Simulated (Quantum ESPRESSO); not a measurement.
# 1T-HfSSe, 1 layer: a series in biaxial strain, part 6 of 8

Wanted: a table for 1T-HfSSe, 1 layer against biaxial strain, and what can be fitted to it.

Quantum ESPRESSO 7.5; plane-wave DFT, PBE, GBRV ultrasoft pseudopotentials.

So far. Step 6 (Band structure, -4 %): Along this path the valence top lies at Γ and the conduction bottom at M. Step 8 (Bands along a path, -4 %): Along this path the valence top lies at Γ and the conduction bottom at M.

**9. Relaxation with pw.x, -3 %**

Level of this step: plane-wave DFT, PBE, GBRV ultrasoft pseudopotentials (Quantum ESPRESSO 7.5).

The input, m1.relax.in:

```
&control
  prefix = 'm1.relax'
  outdir = './out'
  pseudo_dir = './pseudo'
  nstep = 40
  forc_conv_thr = 0.0003
  calculation = 'relax'
  tstress = .true.
/
&system
  ibrav = 0
  nat = 3
  ntyp = 3
  ecutwfc = 50
  ecutrho = 250
  occupations = 'smearing'
  smearing = 'fd'
  degauss = 0.002
/
&electrons
  conv_thr = 1e-09
  mixing_beta = 0.4
  electron_maxstep = 120
  mixing_mode = 'plain'
/
&ions
/
ATOMIC_SPECIES
  Se  78.9710  se_pbe_v1.uspp.F.UPF
  Hf  178.4900  hf_pbe_v1.uspp.F.UPF
  S   32.0600  s_pbe_v1.4.uspp.F.UPF
CELL_PARAMETERS angstrom
  3.60222115626000 0.00000000000000 0.00000000000000
  -1.80111057813000 3.11961503090000 0.00000000000000
  0.00000000000000 0.00000000000000 18.36212157500000
ATOMIC_POSITIONS crystal
  Se  0.666666666700 0.333333333300 0.418020281900
  Hf  0.000000000000 0.000000000000 0.506512135400
  S   0.333333333300 0.666666666700 0.582076402300
K_POINTS automatic
  12 12 1 0 0 0
```

Started as:

```console
$ OMP_NUM_THREADS=1 mpirun -n 4 pw.x -nk 4 -in m1.relax.in > m1.relax.out
```

Log:

```text
[banner, memory and clock lines left out]
Program PWSCF v.7.5 starts
[...]
Message from routine setup:
[...]
number of electrons       =        24.00
     number of Kohn-Sham states=           16
     kinetic-energy cutoff     =      50.0000  Ry
     charge density cutoff     =     250.0000  Ry
[...]
number of k points=    19  Fermi-Dirac smearing, width (Ry)=  0.0020
[...]
Dense  grid:    92887 G-vectors     FFT dimensions: (  36,  36, 180)
[...]
negative rho (up, down):  1.189E-01 0.000E+00
     Starting wfcs are   21 randomized atomic wfcs
[...]
negative rho (up, down):  1.151E-01 0.000E+00
[...]
estimated scf accuracy    <       1.02509021 Ry
[...]
negative rho (up, down):  1.145E-01 0.000E+00
[...]
estimated scf accuracy    <       0.18020930 Ry
[...]
negative rho (up, down):  1.150E-01 0.000E+00
[...]
estimated scf accuracy    <       0.04025236 Ry
[...]
negative rho (up, down):  1.155E-01 0.000E+00
[...]
estimated scf accuracy    <       0.01646392 Ry
[...]
negative rho (up, down):  1.162E-01 0.000E+00
[...]
estimated scf accuracy    <       0.00409099 Ry
[...]
negative rho (up, down):  1.164E-01 0.000E+00
[...]
estimated scf accuracy    <       0.00066859 Ry
[...]
negative rho (up, down):  1.166E-01 0.000E+00
[...]
estimated scf accuracy    <       0.00012190 Ry
[...]
negative rho (up, down):  1.166E-01 0.000E+00
[...]
estimated scf accuracy    <       0.00000218 Ry
[...]
negative rho (up, down):  1.167E-01 0.000E+00
[...]
estimated scf accuracy    <       0.00000022 Ry
[...]
negative rho (up, down):  1.167E-01 0.000E+00
[...]
estimated scf accuracy    <       0.00000008 Ry
[...]
negative rho (up, down):  1.167E-01 0.000E+00
[...]
estimated scf accuracy    <       0.00000004 Ry
[...]
negative rho (up, down):  1.167E-01 0.000E+00
[...]
the Fermi energy is    -0.7337 ev
!    total energy              =    -226.98279592 Ry
     estimated scf accuracy    <          4.7E-10 Ry
     smearing contrib. (-TS)   =      -0.00000003 Ry
     internal energy E=F+TS    =    -226.98279588 Ry
[...]
one-electron contribution =    -648.01916916 Ry
     hartree contribution      =     324.30327663 Ry
     xc contribution           =    -114.01493446 Ry
     ewald contribution        =     210.74803111 Ry
     convergence has been achieved in  12 iterations
     negative rho (up, down):  1.167E-01 0.000E+00
[...]
Total force =     0.033573     Total SCF correction =     0.000036
[...]
negative rho (up, down):  1.167E-01 0.000E+00
[...]
negative rho (up, down):  1.166E-01 0.000E+00
[...]
negative rho (up, down):  1.167E-01 0.000E+00
[...]
estimated scf accuracy    <       0.00011863 Ry
[...]
negative rho (up, down):  1.167E-01 0.000E+00
[...]
estimated scf accuracy    <       0.00010619 Ry
[...]
negative rho (up, down):  1.167E-01 0.000E+00
[...]
estimated scf accuracy    <       0.00000828 Ry
[...]
negative rho (up, down):  1.167E-01 0.000E+00
[...]
estimated scf accuracy    <       0.00000094 Ry
[...]
negative rho (up, down):  1.167E-01 0.000E+00
[...]
estimated scf accuracy    <       0.00000026 Ry
[...]
negative rho (up, down):  1.167E-01 0.000E+00
[...]
estimated scf accuracy    <       0.00000002 Ry
[...]
negative rho (up, down):  1.167E-01 0.000E+00
[...]
estimated scf accuracy    <          3.9E-09 Ry
[...]
negative rho (up, down):  1.167E-01 0.000E+00
[...]
the Fermi energy is    -0.7400 ev
!    total energy              =    -226.98377531 Ry
     estimated scf accuracy    <          2.6E-10 Ry
     smearing contrib. (-TS)   =      -0.00000006 Ry
     internal energy E=F+TS    =    -226.98377525 Ry
[...]
one-electron contribution =    -645.81591701 Ry
     hartree contribution      =     323.19628465 Ry
     xc contribution           =    -113.99878286 Ry
     ewald contribution        =     209.63463996 Ry
     convergence has been achieved in   8 iterations
     negative rho (up, down):  1.167E-01 0.000E+00
[...]
Total force =     0.024792     Total SCF correction =     0.000075
[...]
negative rho (up, down):  1.167E-01 0.000E+00
[...]
negative rho (up, down):  1.166E-01 0.000E+00
[...]
negative rho (up, down):  1.167E-01 0.000E+00
[...]
estimated scf accuracy    <       0.00014098 Ry
[...]
negative rho (up, down):  1.167E-01 0.000E+00
[...]
estimated scf accuracy    <       0.00011143 Ry
[...]
negative rho (up, down):  1.167E-01 0.000E+00
[...]
estimated scf accuracy    <       0.00000901 Ry
[...]
negative rho (up, down):  1.167E-01 0.000E+00
[...]
estimated scf accuracy    <       0.00000131 Ry
[...]
negative rho (up, down):  1.167E-01 0.000E+00
[...]
estimated scf accuracy    <       0.00000034 Ry
[...]
negative rho (up, down):  1.167E-01 0.000E+00
[...]
estimated scf accuracy    <       0.00000002 Ry
[...]
negative rho (up, down):  1.167E-01 0.000E+00
[...]
estimated scf accuracy    <          2.3E-09 Ry
[...]
negative rho (up, down):  1.167E-01 0.000E+00
[...]
estimated scf accuracy    <          1.6E-10 Ry
[...]
negative rho (up, down):  1.167E-01 0.000E+00
[...]
the Fermi energy is    -0.7455 ev
!    total energy              =    -226.98452051 Ry
     estimated scf accuracy    <          1.5E-11 Ry
     smearing contrib. (-TS)   =      -0.00000011 Ry
     internal energy E=F+TS    =    -226.98452039 Ry
[...]
one-electron contribution =    -643.36247587 Ry
     hartree contribution      =     321.96386040 Ry
     xc contribution           =    -113.98091746 Ry
     ewald contribution        =     208.39501253 Ry
     convergence has been achieved in   9 iterations
     negative rho (up, down):  1.167E-01 0.000E+00
[...]
Total force =     0.015184     Total SCF correction =     0.000012
[...]
negative rho (up, down):  1.167E-01 0.000E+00
[...]
negative rho (up, down):  1.166E-01 0.000E+00
[...]
negative rho (up, down):  1.167E-01 0.000E+00
[...]
estimated scf accuracy    <       0.00031890 Ry
[...]
negative rho (up, down):  1.167E-01 0.000E+00
[...]
estimated scf accuracy    <       0.00024362 Ry
[...]
negative rho (up, down):  1.167E-01 0.000E+00
[...]
estimated scf accuracy    <       0.00001860 Ry
[...]
negative rho (up, down):  1.167E-01 0.000E+00
[...]
estimated scf accuracy    <       0.00000344 Ry
[...]
negative rho (up, down):  1.167E-01 0.000E+00
[...]
estimated scf accuracy    <       0.00000083 Ry
[...]
negative rho (up, down):  1.167E-01 0.000E+00
[...]
estimated scf accuracy    <       0.00000003 Ry
[...]
negative rho (up, down):  1.167E-01 0.000E+00
[...]
estimated scf accuracy    <       0.00000003 Ry
[...]
negative rho (up, down):  1.167E-01 0.000E+00
[...]
estimated scf accuracy    <          7.8E-09 Ry
[...]
negative rho (up, down):  1.167E-01 0.000E+00
[...]
estimated scf accuracy    <          1.7E-10 Ry
[...]
negative rho (up, down):  1.167E-01 0.000E+00
[...]
the Fermi energy is    -0.7516 ev
!    total energy              =    -226.98497327 Ry
     estimated scf accuracy    <          3.9E-12 Ry
     smearing contrib. (-TS)   =      -0.00000029 Ry
     internal energy E=F+TS    =    -226.98497298 Ry
[...]
one-electron contribution =    -639.64502066 Ry
     hartree contribution      =     320.09699578 Ry
     xc contribution           =    -113.95411706 Ry
     ewald contribution        =     206.51716895 Ry
     convergence has been achieved in  10 iterations
     negative rho (up, down):  1.167E-01 0.000E+00
[...]
Total force =     0.001031     Total SCF correction =     0.000003
[...]
negative rho (up, down):  1.167E-01 0.000E+00
[...]
negative rho (up, down):  1.167E-01 0.000E+00
[...]
negative rho (up, down):  1.167E-01 0.000E+00
[...]
estimated scf accuracy    <       0.00000143 Ry
[...]
negative rho (up, down):  1.167E-01 0.000E+00
[...]
estimated scf accuracy    <       0.00000111 Ry
[...]
negative rho (up, down):  1.167E-01 0.000E+00
[...]
estimated scf accuracy    <       0.00000008 Ry
[...]
negative rho (up, down):  1.167E-01 0.000E+00
[...]
estimated scf accuracy    <       0.00000001 Ry
[...]
negative rho (up, down):  1.167E-01 0.000E+00
[...]
estimated scf accuracy    <          4.7E-09 Ry
[...]
negative rho (up, down):  1.167E-01 0.000E+00
[...]
estimated scf accuracy    <          2.0E-10 Ry
[...]
negative rho (up, down):  1.167E-01 0.000E+00
[...]
estimated scf accuracy    <          8.8E-11 Ry
[...]
negative rho (up, down):  1.167E-01 0.000E+00
[...]
the Fermi energy is    -0.7514 ev
!    total energy              =    -226.98497514 Ry
     estimated scf accuracy    <          3.6E-12 Ry
     smearing contrib. (-TS)   =      -0.00000031 Ry
     internal energy E=F+TS    =    -226.98497482 Ry
[...]
one-electron contribution =    -639.40348768 Ry
     hartree contribution      =     319.97578382 Ry
     xc contribution           =    -113.95238334 Ry
     ewald contribution        =     206.39511238 Ry
     convergence has been achieved in   8 iterations
     negative rho (up, down):  1.167E-01 0.000E+00
[...]
Total force =     0.000222     Total SCF correction =     0.000008
[...]
negative rho (up, down):  1.167E-01 0.000E+00
[...]
```

It took 3 min on 4 MPI ranks of Arm Neoverse N1, shared host; peak memory 1 GiB; 12 min of CPU time.

Relaxation path:

| step | energy less that of the first step (eV) | largest force (eV/Å) |
| --- | --- | --- |
| 1 | 0.0000 | 0.6357 |
| 2 | -0.0133 | 0.4648 |
| 3 | -0.0235 | 0.2810 |
| 4 | -0.0296 | 0.0216 |
| 5 | -0.0296 | 0.0046 |

The atoms that moved most (Å):

| atom | dx | dy | dz | length |
| --- | --- | --- | --- | --- |
| S3 | 0.000 | 0.000 | 0.050 | 0.050 |
| Se1 | 0.000 | 0.000 | -0.047 | 0.047 |

Final coordinates:

```cif
data_structure
_symmetry_space_group_name_H-M 'P 1'
_symmetry_Int_Tables_number 1
_cell_length_a 3.6022
_cell_length_b 3.6022
_cell_length_c 18.3621
_cell_angle_alpha 90.000
_cell_angle_beta 90.000
_cell_angle_gamma 120.000
_cell_volume 206.35
loop_
_atom_site_label
_atom_site_type_symbol
_atom_site_fract_x
_atom_site_fract_y
_atom_site_fract_z
_atom_site_occupancy
Se1 Se 0.66667 0.33333 0.41543 1
Hf2 Hf 0.00000 0.00000 0.50636 1
S3 S 0.33333 0.66667 0.58482 1
```

The relaxation lowers the energy by 10 meV an atom.

Read from the output:

| Property | Result |
| --- | --- |
| free energy | -3088.2879 eV |
| Fermi energy | -0.7514 eV |

**10. Ground state, -3 %**

The input, m1.scf.in:

```
&control
  prefix = 'm1.scf'
  outdir = './out'
  pseudo_dir = './pseudo'
  calculation = 'scf'
  tprnfor = .true.
  tefield = .true.
  dipfield = .true.
/
&system
  ibrav = 0
  nat = 3
  ntyp = 3
  ecutwfc = 40
  ecutrho = 200
  occupations = 'smearing'
  smearing = 'fd'
  degauss = 0.002
  edir = 3
  emaxpos = 0.97
  eopreg = 0.04
  eamp = 0.0
  nbnd = 16
/
&electrons
  conv_thr = 1e-09
  mixing_beta = 0.4
  electron_maxstep = 120
  mixing_mode = 'plain'
/
ATOMIC_SPECIES
  Se  78.9710  se_pbe_v1.uspp.F.UPF
  Hf  178.4900  hf_pbe_v1.uspp.F.UPF
  S   32.0600  s_pbe_v1.4.uspp.F.UPF
CELL_PARAMETERS angstrom
  3.60222115626000 0.00000000000000 0.00000000000000
  -1.80111057813000 3.11961503090000 0.00000000000000
  0.00000000000000 0.00000000000000 18.36212157500000
ATOMIC_POSITIONS crystal
  Se  0.666666666700 0.333333333300 0.415433589300
  Hf  0.000000000000 0.000000000000 0.506356162100
  S   0.333333333300 0.666666666700 0.584819068200
K_POINTS automatic
  12 12 1 0 0 0
```

Started as:

```console
$ OMP_NUM_THREADS=1 mpirun -n 4 pw.x -nk 4 -in m1.scf.in > m1.scf.out
```

Log:

```text
[banner, memory and clock lines left out]
Program PWSCF v.7.5 starts
[...]
number of electrons       =        24.00
     number of Kohn-Sham states=           16
     kinetic-energy cutoff     =      40.0000  Ry
     charge density cutoff     =     200.0000  Ry
[...]
number of k points=    74  Fermi-Dirac smearing, width (Ry)=  0.0020
[...]
Dense  grid:    66673 G-vectors     FFT dimensions: (  32,  32, 160)
[...]
negative rho (up, down):  1.144E-01 0.000E+00
[...]
Starting wfcs are   21 randomized atomic wfcs
[...]
negative rho (up, down):  1.105E-01 0.000E+00
[...]
estimated scf accuracy    <       1.04925653 Ry
[...]
negative rho (up, down):  1.100E-01 0.000E+00
[...]
estimated scf accuracy    <       0.31810964 Ry
[...]
negative rho (up, down):  1.099E-01 0.000E+00
[...]
estimated scf accuracy    <       0.77356290 Ry
[...]
negative rho (up, down):  1.103E-01 0.000E+00
[...]
estimated scf accuracy    <       0.04465481 Ry
[...]
negative rho (up, down):  1.111E-01 0.000E+00
[...]
estimated scf accuracy    <       0.00497959 Ry
[...]
negative rho (up, down):  1.115E-01 0.000E+00
[...]
estimated scf accuracy    <       0.00079528 Ry
[...]
negative rho (up, down):  1.116E-01 0.000E+00
[...]
estimated scf accuracy    <       0.00016981 Ry
[...]
negative rho (up, down):  1.116E-01 0.000E+00
[...]
estimated scf accuracy    <       0.00001860 Ry
[...]
negative rho (up, down):  1.116E-01 0.000E+00
[...]
estimated scf accuracy    <       0.00000463 Ry
[...]
negative rho (up, down):  1.116E-01 0.000E+00
[...]
estimated scf accuracy    <       0.00000013 Ry
[...]
negative rho (up, down):  1.116E-01 0.000E+00
[...]
estimated scf accuracy    <       0.00000011 Ry
[...]
negative rho (up, down):  1.116E-01 0.000E+00
[...]
Total length         33.3114 bohr
[...]
estimated scf accuracy    <          4.2E-09 Ry
[...]
negative rho (up, down):  1.116E-01 0.000E+00
[...]
Computed dipole along edir(3) :
        Dipole               -0.0039 Ry au,         -0.0098 Debye
        Dipole field         -0.0000 Ry au,
        Potential amp.        0.0023 Ry
        Total length         33.3114 bohr
[...]
the Fermi energy is    -0.7557 ev
!    total energy              =    -226.98427297 Ry
     estimated scf accuracy    <          6.1E-10 Ry
     smearing contrib. (-TS)   =      -0.00000031 Ry
     internal energy E=F+TS    =    -226.98427266 Ry
[...]
one-electron contribution =    -639.38694091 Ry
     hartree contribution      =     319.96305378 Ry
     xc contribution           =    -113.95549810 Ry
     ewald contribution        =     206.39511243 Ry
     electric field correction =       0.00000013 Ry
     convergence has been achieved in  13 iterations
     negative rho (up, down):  1.116E-01 0.000E+00
[...]
Total force =     0.000280     Total SCF correction =     0.000066
[...]
```

Run time: 96 s. Hardware: 4 MPI ranks; peak memory 0.83 GiB.

This step gave:

```
free energy                          : -3088.2784 eV
Fermi energy                         : -0.7557 eV
dipole along the normal              : -0.002040 e·Å
valence top, on the run's zero       : -0.9775 eV
conduction bottom, on the run's zero : -0.5160 eV
gap by band count                    : 0.4615 eV
```

**11. Self-consistent run, -3 %**

Level of this step: plane-wave DFT, PBE, PseudoDojo fully relativistic norm-conserving pseudopotentials (Quantum ESPRESSO 7.5).

The input, m1.soc.in:

```
&control
  prefix = 'm1.soc'
  outdir = './out'
  pseudo_dir = './pseudo'
  calculation = 'scf'
  tprnfor = .true.
/
&system
  ibrav = 0
  nat = 3
  ntyp = 3
  ecutwfc = 78
  ecutrho = 312
  occupations = 'smearing'
  smearing = 'fd'
  degauss = 0.002
  noncolin = .true.
  lspinorb = .true.
  nbnd = 40
/
&electrons
  conv_thr = 1e-07
  mixing_beta = 0.4
  electron_maxstep = 120
  mixing_mode = 'plain'
/
ATOMIC_SPECIES
  Se  78.9710  Se.dojo-fr-pbe-0.4-standard.upf
  Hf  178.4900  Hf.dojo-fr-pbe-0.4-standard.upf
  S   32.0600  S.dojo-fr-pbe-0.4-standard.upf
CELL_PARAMETERS angstrom
  3.60222115626000 0.00000000000000 0.00000000000000
  -1.80111057813000 3.11961503090000 0.00000000000000
  0.00000000000000 0.00000000000000 18.36212157500000
ATOMIC_POSITIONS crystal
  Se  0.666666666700 0.333333333300 0.415433589300
  Hf  0.000000000000 0.000000000000 0.506356162100
  S   0.333333333300 0.666666666700 0.584819068200
K_POINTS automatic
  6 6 1 0 0 0
```

Started as:

```console
$ OMP_NUM_THREADS=1 mpirun -n 4 pw.x -nk 2 -in m1.soc.in > m1.soc.out
```

Log:

```text
[banner, memory and clock lines left out]
Program PWSCF v.7.5 starts
[...]
Message from routine setup:
[...]
number of electrons       =        34.00
     number of Kohn-Sham states=           40
     kinetic-energy cutoff     =      78.0000  Ry
     charge density cutoff     =     312.0000  Ry
[...]
number of k points=     7  Fermi-Dirac smearing, width (Ry)=  0.0020
[...]
Dense  grid:   129585 G-vectors     FFT dimensions: (  40,  40, 200)
[...]
negative rho (up, down):  1.002E-05 0.000E+00
     Starting wfcs are   46 randomized atomic wfcs
[...]
negative rho (up, down):  3.352E-06 0.000E+00
[...]
estimated scf accuracy    <       0.16759593 Ry
[...]
negative rho (up, down):  1.478E-06 0.000E+00
[...]
estimated scf accuracy    <       0.04245113 Ry
[...]
negative rho (up, down):  5.592E-07 0.000E+00
[...]
estimated scf accuracy    <       0.00759448 Ry
[...]
negative rho (up, down):  3.231E-07 0.000E+00
[...]
estimated scf accuracy    <       0.00342534 Ry
[...]
negative rho (up, down):  1.217E-08 0.000E+00
[...]
estimated scf accuracy    <       0.00097356 Ry
[...]
estimated scf accuracy    <       0.00014287 Ry
[...]
estimated scf accuracy    <       0.00000797 Ry
[...]
estimated scf accuracy    <       0.00000253 Ry
[...]
estimated scf accuracy    <       0.00000086 Ry
[...]
the Fermi energy is    -0.3529 ev
!    total energy              =    -377.88753413 Ry
     estimated scf accuracy    <       0.00000003 Ry
     smearing contrib. (-TS)   =      -0.00000816 Ry
     internal energy E=F+TS    =    -377.88752597 Ry
[...]
one-electron contribution =   -1367.01038964 Ry
     hartree contribution      =     680.11755922 Ry
     xc contribution           =     -83.42454235 Ry
     ewald contribution        =     392.42984680 Ry
     convergence has been achieved in  10 iterations
[...]
Total force =     0.000716     Total SCF correction =     0.001035
[...]
```

It took 1.7 min on 4 MPI ranks; peak memory 0.99 GiB.

Read from the output:

- free energy: -5141.4218 eV
- energy at zero smearing: -5141.4218 eV
- Fermi energy: -0.3529 eV
- valence top, on the run's zero: -0.4947 eV
- conduction bottom, on the run's zero: -0.1811 eV
- gap by band count: 0.3136 eV

(Part 6 of 8 ends here.)

[Logs are printed without paths, hosts, clocks, repeated set-up lines and the standing remarks that a program may print on its own settings, such as how far it seeks lower states.]

[Hosts, paths, dates, database ids (printed as entryN), source tags and the programs' standing remarks are cut or masked in the printed files.]

[Maps of the electrostatic potential energy from the unnamed code leave out the sawtooth potential of an applied field or a dipole correction, so their vacuum need not be flat; planar profiles and work functions include it.]
